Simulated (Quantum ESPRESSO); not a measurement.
# 1T-PbI2, 1 layer: a series in biaxial strain, part 8 of 9

What law, if any, do the results for 1T-PbI2, 1 layer follow against biaxial strain?

Quantum ESPRESSO 7.5; plane-wave DFT, PBE, GBRV ultrasoft pseudopotentials.

So far. Step 9 (Relaxation with pw.x, -3 %): The relaxation lowers the energy by 7 meV an atom. Step 12 (Relaxing the ions, 3 %): The relaxation lowers the energy by 6 meV an atom.

## 15. Relaxing the ions, 4 %

Level of this step: plane-wave DFT, PBE, GBRV ultrasoft pseudopotentials (Quantum ESPRESSO 7.5).

The input, m8.relax.in:

```
&control
  prefix = 'm8.relax'
  outdir = './out'
  pseudo_dir = './pseudo'
  nstep = 40
  forc_conv_thr = 0.0003
  calculation = 'relax'
  tstress = .true.
/
&system
  ibrav = 0
  nat = 3
  ntyp = 2
  ecutwfc = 50
  ecutrho = 250
  occupations = 'smearing'
  smearing = 'fd'
  degauss = 0.002
/
&electrons
  conv_thr = 1e-09
  mixing_beta = 0.4
  electron_maxstep = 120
  mixing_mode = 'plain'
/
&ions
/
ATOMIC_SPECIES
  I   126.9045  i_pbe_v1.uspp.F.UPF
  Pb  207.2000  pb_pbe_v1.uspp.F.UPF
CELL_PARAMETERS angstrom
  4.85206877376000 0.00000000000000 0.00000000000000
  -2.42603438688000 4.20201481960000 0.00000000000000
  0.00000000000000 0.00000000000000 16.78885438200000
ATOMIC_POSITIONS crystal
  I   0.666666666700 0.333333333300 0.389090454900
  Pb  0.000000000000 0.000000000000 0.500000000000
  I   0.333333333300 0.666666666700 0.610909545100
K_POINTS automatic
  6 6 1 0 0 0
```

Run with:

```
$ OMP_NUM_THREADS=1 mpirun -n 4 pw.x -nk 2 -in m8.relax.in > m8.relax.out
```

Log:

```text
[banner, memory and clock lines left out]
Program PWSCF v.7.5 starts
[...]
Message from routine setup:
[...]
number of electrons       =        28.00
     number of Kohn-Sham states=           18
     kinetic-energy cutoff     =      50.0000  Ry
     charge density cutoff     =     250.0000  Ry
[...]
number of k points=     7  Fermi-Dirac smearing, width (Ry)=  0.0020
[...]
Dense  grid:   153891 G-vectors     FFT dimensions: (  48,  48, 160)
[...]
negative rho (up, down):  1.846E-02 0.000E+00
     Starting wfcs are   17 randomized atomic wfcs +    1 random wfcs
[...]
negative rho (up, down):  1.749E-02 0.000E+00
[...]
estimated scf accuracy    <       0.09218705 Ry
[...]
negative rho (up, down):  1.743E-02 0.000E+00
[...]
estimated scf accuracy    <       0.01289868 Ry
[...]
negative rho (up, down):  1.721E-02 0.000E+00
[...]
estimated scf accuracy    <       0.00185154 Ry
[...]
negative rho (up, down):  1.710E-02 0.000E+00
[...]
estimated scf accuracy    <       0.00024555 Ry
[...]
negative rho (up, down):  1.709E-02 0.000E+00
[...]
estimated scf accuracy    <       0.00000484 Ry
[...]
negative rho (up, down):  1.710E-02 0.000E+00
[...]
estimated scf accuracy    <       0.00000169 Ry
[...]
negative rho (up, down):  1.724E-02 0.000E+00
[...]
estimated scf accuracy    <       0.00000134 Ry
[...]
negative rho (up, down):  1.724E-02 0.000E+00
[...]
estimated scf accuracy    <       0.00000005 Ry
[...]
negative rho (up, down):  1.723E-02 0.000E+00
[...]
estimated scf accuracy    <       0.00000005 Ry
[...]
negative rho (up, down):  1.723E-02 0.000E+00
[...]
estimated scf accuracy    <       0.00000002 Ry
[...]
negative rho (up, down):  1.723E-02 0.000E+00
[...]
estimated scf accuracy    <          8.4E-09 Ry
[...]
negative rho (up, down):  1.723E-02 0.000E+00
[...]
estimated scf accuracy    <          7.3E-09 Ry
[...]
negative rho (up, down):  1.723E-02 0.000E+00
[...]
estimated scf accuracy    <          2.7E-09 Ry
[...]
negative rho (up, down):  1.723E-02 0.000E+00
[...]
the Fermi energy is    -1.3792 ev
!    total energy              =    -295.60289066 Ry
     estimated scf accuracy    <          3.3E-10 Ry
     smearing contrib. (-TS)   =      -0.00000000 Ry
     internal energy E=F+TS    =    -295.60289066 Ry
[...]
one-electron contribution =    -413.06385131 Ry
     hartree contribution      =     214.12916219 Ry
     xc contribution           =    -160.03646767 Ry
     ewald contribution        =      63.36826613 Ry
     convergence has been achieved in  14 iterations
     negative rho (up, down):  1.723E-02 0.000E+00
[...]
Total force =     0.015754     Total SCF correction =     0.000015
[...]
negative rho (up, down):  1.723E-02 0.000E+00
[...]
negative rho (up, down):  1.723E-02 0.000E+00
[...]
negative rho (up, down):  1.724E-02 0.000E+00
[...]
estimated scf accuracy    <       0.00000395 Ry
[...]
negative rho (up, down):  1.724E-02 0.000E+00
[...]
estimated scf accuracy    <       0.00000067 Ry
[...]
negative rho (up, down):  1.724E-02 0.000E+00
[...]
estimated scf accuracy    <       0.00000009 Ry
[...]
negative rho (up, down):  1.724E-02 0.000E+00
[...]
estimated scf accuracy    <          3.3E-09 Ry
[...]
negative rho (up, down):  1.724E-02 0.000E+00
[...]
the Fermi energy is    -1.3825 ev
!    total energy              =    -295.60313242 Ry
     estimated scf accuracy    <          3.8E-10 Ry
     smearing contrib. (-TS)   =      -0.00000000 Ry
     internal energy E=F+TS    =    -295.60313242 Ry
[...]
one-electron contribution =    -413.74346466 Ry
     hartree contribution      =     214.47189679 Ry
     xc contribution           =    -160.03901838 Ry
     ewald contribution        =      63.70745382 Ry
     convergence has been achieved in   5 iterations
     negative rho (up, down):  1.724E-02 0.000E+00
[...]
Total force =     0.014933     Total SCF correction =     0.000026
[...]
negative rho (up, down):  1.724E-02 0.000E+00
[...]
WARNING: bfgs curvature condition failed, Theta= 0.844
[...]
negative rho (up, down):  1.724E-02 0.000E+00
[...]
negative rho (up, down):  1.725E-02 0.000E+00
[...]
estimated scf accuracy    <       0.00000473 Ry
[...]
negative rho (up, down):  1.725E-02 0.000E+00
[...]
estimated scf accuracy    <       0.00000079 Ry
[...]
negative rho (up, down):  1.725E-02 0.000E+00
[...]
estimated scf accuracy    <       0.00000011 Ry
[...]
negative rho (up, down):  1.725E-02 0.000E+00
[...]
estimated scf accuracy    <          4.1E-09 Ry
[...]
negative rho (up, down):  1.725E-02 0.000E+00
[...]
estimated scf accuracy    <          5.1E-10 Ry
[...]
negative rho (up, down):  1.725E-02 0.000E+00
[...]
estimated scf accuracy    <          7.2E-11 Ry
[...]
negative rho (up, down):  1.725E-02 0.000E+00
[...]
the Fermi energy is    -1.3861 ev
!    total energy              =    -295.60338349 Ry
     estimated scf accuracy    <          1.7E-11 Ry
     smearing contrib. (-TS)   =      -0.00000000 Ry
     internal energy E=F+TS    =    -295.60338349 Ry
[...]
one-electron contribution =    -414.49139822 Ry
     hartree contribution      =     214.84924100 Ry
     xc contribution           =    -160.04185258 Ry
     ewald contribution        =      64.08062631 Ry
     convergence has been achieved in   7 iterations
     negative rho (up, down):  1.725E-02 0.000E+00
[...]
Total force =     0.014037     Total SCF correction =     0.000010
[...]
negative rho (up, down):  1.725E-02 0.000E+00
[...]
negative rho (up, down):  1.726E-02 0.000E+00
[...]
negative rho (up, down):  1.726E-02 0.000E+00
[...]
estimated scf accuracy    <       0.00001008 Ry
[...]
negative rho (up, down):  1.726E-02 0.000E+00
[...]
estimated scf accuracy    <       0.00000162 Ry
[...]
negative rho (up, down):  1.726E-02 0.000E+00
[...]
estimated scf accuracy    <       0.00000024 Ry
[...]
negative rho (up, down):  1.726E-02 0.000E+00
[...]
estimated scf accuracy    <          8.5E-09 Ry
[...]
negative rho (up, down):  1.726E-02 0.000E+00
[...]
estimated scf accuracy    <          9.6E-10 Ry
[...]
negative rho (up, down):  1.726E-02 0.000E+00
[...]
estimated scf accuracy    <          1.1E-10 Ry
[...]
negative rho (up, down):  1.726E-02 0.000E+00
[...]
estimated scf accuracy    <          4.7E-11 Ry
[...]
negative rho (up, down):  1.726E-02 0.000E+00
[...]
the Fermi energy is    -1.3916 ev
!    total energy              =    -295.60373044 Ry
     estimated scf accuracy    <          2.6E-12 Ry
     smearing contrib. (-TS)   =      -0.00000000 Ry
     internal energy E=F+TS    =    -295.60373044 Ry
[...]
one-electron contribution =    -415.61302864 Ry
     hartree contribution      =     215.41491982 Ry
     xc contribution           =    -160.04612625 Ry
     ewald contribution        =      64.64050463 Ry
     convergence has been achieved in   8 iterations
     negative rho (up, down):  1.726E-02 0.000E+00
[...]
Total force =     0.012656     Total SCF correction =     0.000003
[...]
negative rho (up, down):  1.726E-02 0.000E+00
[...]
negative rho (up, down):  1.728E-02 0.000E+00
[...]
negative rho (up, down):  1.729E-02 0.000E+00
[...]
estimated scf accuracy    <       0.00002199 Ry
[...]
negative rho (up, down):  1.728E-02 0.000E+00
[...]
estimated scf accuracy    <       0.00000340 Ry
[...]
negative rho (up, down):  1.729E-02 0.000E+00
[...]
estimated scf accuracy    <       0.00000054 Ry
[...]
negative rho (up, down):  1.729E-02 0.000E+00
[...]
estimated scf accuracy    <       0.00000002 Ry
[...]
negative rho (up, down):  1.729E-02 0.000E+00
[...]
estimated scf accuracy    <          2.7E-09 Ry
[...]
negative rho (up, down):  1.729E-02 0.000E+00
[...]
estimated scf accuracy    <          1.8E-10 Ry
[...]
negative rho (up, down):  1.729E-02 0.000E+00
[...]
estimated scf accuracy    <          4.8E-11 Ry
[...]
negative rho (up, down):  1.729E-02 0.000E+00
[...]
the Fermi energy is    -1.4000 ev
!    total energy              =    -295.60418300 Ry
     estimated scf accuracy    <          3.1E-12 Ry
     smearing contrib. (-TS)   =      -0.00000000 Ry
     internal energy E=F+TS    =    -295.60418300 Ry
[...]
one-electron contribution =    -417.29565124 Ry
     hartree contribution      =     216.26349187 Ry
     xc contribution           =    -160.05258272 Ry
     ewald contribution        =      65.48055909 Ry
     convergence has been achieved in   8 iterations
     negative rho (up, down):  1.729E-02 0.000E+00
[...]
Total force =     0.010555     Total SCF correction =     0.000003
[...]
negative rho (up, down):  1.729E-02 0.000E+00
[...]
negative rho (up, down):  1.731E-02 0.000E+00
[...]
negative rho (up, down):  1.732E-02 0.000E+00
[...]
estimated scf accuracy    <       0.00004586 Ry
[...]
negative rho (up, down):  1.732E-02 0.000E+00
[...]
estimated scf accuracy    <       0.00000616 Ry
[...]
negative rho (up, down):  1.732E-02 0.000E+00
[...]
estimated scf accuracy    <       0.00000115 Ry
[...]
negative rho (up, down):  1.732E-02 0.000E+00
[...]
estimated scf accuracy    <       0.00000004 Ry
[...]
negative rho (up, down):  1.732E-02 0.000E+00
[...]
estimated scf accuracy    <          4.1E-09 Ry
[...]
negative rho (up, down):  1.732E-02 0.000E+00
[...]
estimated scf accuracy    <          1.9E-10 Ry
[...]
negative rho (up, down):  1.732E-02 0.000E+00
[...]
the Fermi energy is    -1.4126 ev
!    total energy              =    -295.60470575 Ry
     estimated scf accuracy    <          3.2E-11 Ry
     smearing contrib. (-TS)   =      -0.00000000 Ry
     internal energy E=F+TS    =    -295.60470575 Ry
[...]
one-electron contribution =    -419.81978313 Ry
     hartree contribution      =     217.53638617 Ry
     xc contribution           =    -160.06237282 Ry
     ewald contribution        =      66.74106403 Ry
     convergence has been achieved in   7 iterations
     negative rho (up, down):  1.732E-02 0.000E+00
[...]
Total force =     0.007305     Total SCF correction =     0.000012
[...]
negative rho (up, down):  1.732E-02 0.000E+00
[...]
negative rho (up, down):  1.735E-02 0.000E+00
[...]
negative rho (up, down):  1.737E-02 0.000E+00
[...]
estimated scf accuracy    <       0.00009968 Ry
[...]
negative rho (up, down):  1.737E-02 0.000E+00
[...]
estimated scf accuracy    <       0.00001360 Ry
[...]
negative rho (up, down):  1.737E-02 0.000E+00
[...]
estimated scf accuracy    <       0.00000253 Ry
[...]
negative rho (up, down):  1.737E-02 0.000E+00
[...]
estimated scf accuracy    <       0.00000009 Ry
[...]
negative rho (up, down):  1.737E-02 0.000E+00
[...]
estimated scf accuracy    <       0.00000001 Ry
[...]
negative rho (up, down):  1.737E-02 0.000E+00
[...]
estimated scf accuracy    <          8.8E-10 Ry
[...]
negative rho (up, down):  1.737E-02 0.000E+00
[...]
estimated scf accuracy    <          3.9E-10 Ry
[...]
negative rho (up, down):  1.737E-02 0.000E+00
[...]
estimated scf accuracy    <          7.5E-11 Ry
[...]
negative rho (up, down):  1.737E-02 0.000E+00
[...]
the Fermi energy is    -1.4319 ev
!    total energy              =    -295.60512817 Ry
     estimated scf accuracy    <          2.0E-12 Ry
     smearing contrib. (-TS)   =      -0.00000000 Ry
     internal energy E=F+TS    =    -295.60512817 Ry
[...]
one-electron contribution =    -423.60538482 Ry
     hartree contribution      =     219.44517268 Ry
     xc contribution           =    -160.07730977 Ry
     ewald contribution        =      68.63239374 Ry
     convergence has been achieved in   9 iterations
     negative rho (up, down):  1.737E-02 0.000E+00
[...]
Total force =     0.002297     Total SCF correction =     0.000002
[...]
negative rho (up, down):  1.737E-02 0.000E+00
[...]
negative rho (up, down):  1.739E-02 0.000E+00
[...]
negative rho (up, down):  1.740E-02 0.000E+00
[...]
estimated scf accuracy    <       0.00001977 Ry
[...]
negative rho (up, down):  1.739E-02 0.000E+00
[...]
estimated scf accuracy    <       0.00000264 Ry
[...]
negative rho (up, down):  1.740E-02 0.000E+00
[...]
estimated scf accuracy    <       0.00000052 Ry
[...]
negative rho (up, down):  1.740E-02 0.000E+00
[...]
estimated scf accuracy    <       0.00000002 Ry
[...]
negative rho (up, down):  1.740E-02 0.000E+00
[...]
estimated scf accuracy    <          2.4E-09 Ry
[...]
negative rho (up, down):  1.740E-02 0.000E+00
[...]
estimated scf accuracy    <          1.8E-10 Ry
[...]
negative rho (up, down):  1.740E-02 0.000E+00
[...]
estimated scf accuracy    <          7.7E-11 Ry
[...]
negative rho (up, down):  1.740E-02 0.000E+00
[...]
the Fermi energy is    -1.4406 ev
!    total energy              =    -295.60517361 Ry
     estimated scf accuracy    <          2.6E-12 Ry
     smearing contrib. (-TS)   =      -0.00000000 Ry
     internal energy E=F+TS    =    -295.60517361 Ry
[...]
one-electron contribution =    -425.34076089 Ry
     hartree contribution      =     220.32012373 Ry
     xc contribution           =    -160.08425572 Ry
     ewald contribution        =      69.49971926 Ry
     convergence has been achieved in   8 iterations
     negative rho (up, down):  1.740E-02 0.000E+00
[...]
Total force =     0.000034     Total SCF correction =     0.000003
[...]
negative rho (up, down):  1.740E-02 0.000E+00
[...]
```

It took 2.3 min on 4 MPI ranks of Arm Neoverse V1, shared host; peak memory 0.82 GiB; 9.3 min of CPU time.

The steps of the relaxation:

```
step  energy less that of the first step (eV)  largest force (eV/Å)
   1                                   0.0000                0.2864
   2                                  -0.0033                0.2715
   3                                  -0.0067                0.2552
   4                                  -0.0114                0.2301
   5                                  -0.0176                0.1919
   6                                  -0.0247                0.1328
   7                                  -0.0304                0.0418
   8                                  -0.0311                0.0006
```

The atoms that moved most (Å):

| atom | dx | dy | dz | length |
| --- | --- | --- | --- | --- |
| I3 | 0.000 | 0.000 | -0.106 | 0.106 |
| I1 | 0.000 | 0.000 | 0.106 | 0.106 |

Final coordinates:

```xyz
3
Lattice="4.8521 0.0000 0.0000 -2.4260 4.2020 0.0000 0.0000 0.0000 16.7889" Properties=species:S:1:pos:R:3
I     2.4260    1.4007    6.6388
Pb    0.0000    0.0000    8.3944
I     0.0000    2.8013   10.1500
```

The relaxation lowers the energy by 10 meV an atom.

This step gave:

- free energy: -4021.9133 eV
- Fermi energy: -1.441 eV

[end of part 8 of 9]

[Logs are printed without paths, hosts, clocks, repeated set-up lines and the standing remarks that a program may print on its own settings, such as how far it seeks lower states.]

[Hosts, paths, dates, database ids (printed as entryN), source tags and the programs' standing remarks are cut or masked in the printed files.]

[Maps of the electrostatic potential energy from the unnamed code leave out the sawtooth potential of an applied field or a dipole correction, so their vacuum need not be flat; planar profiles and work functions include it.]
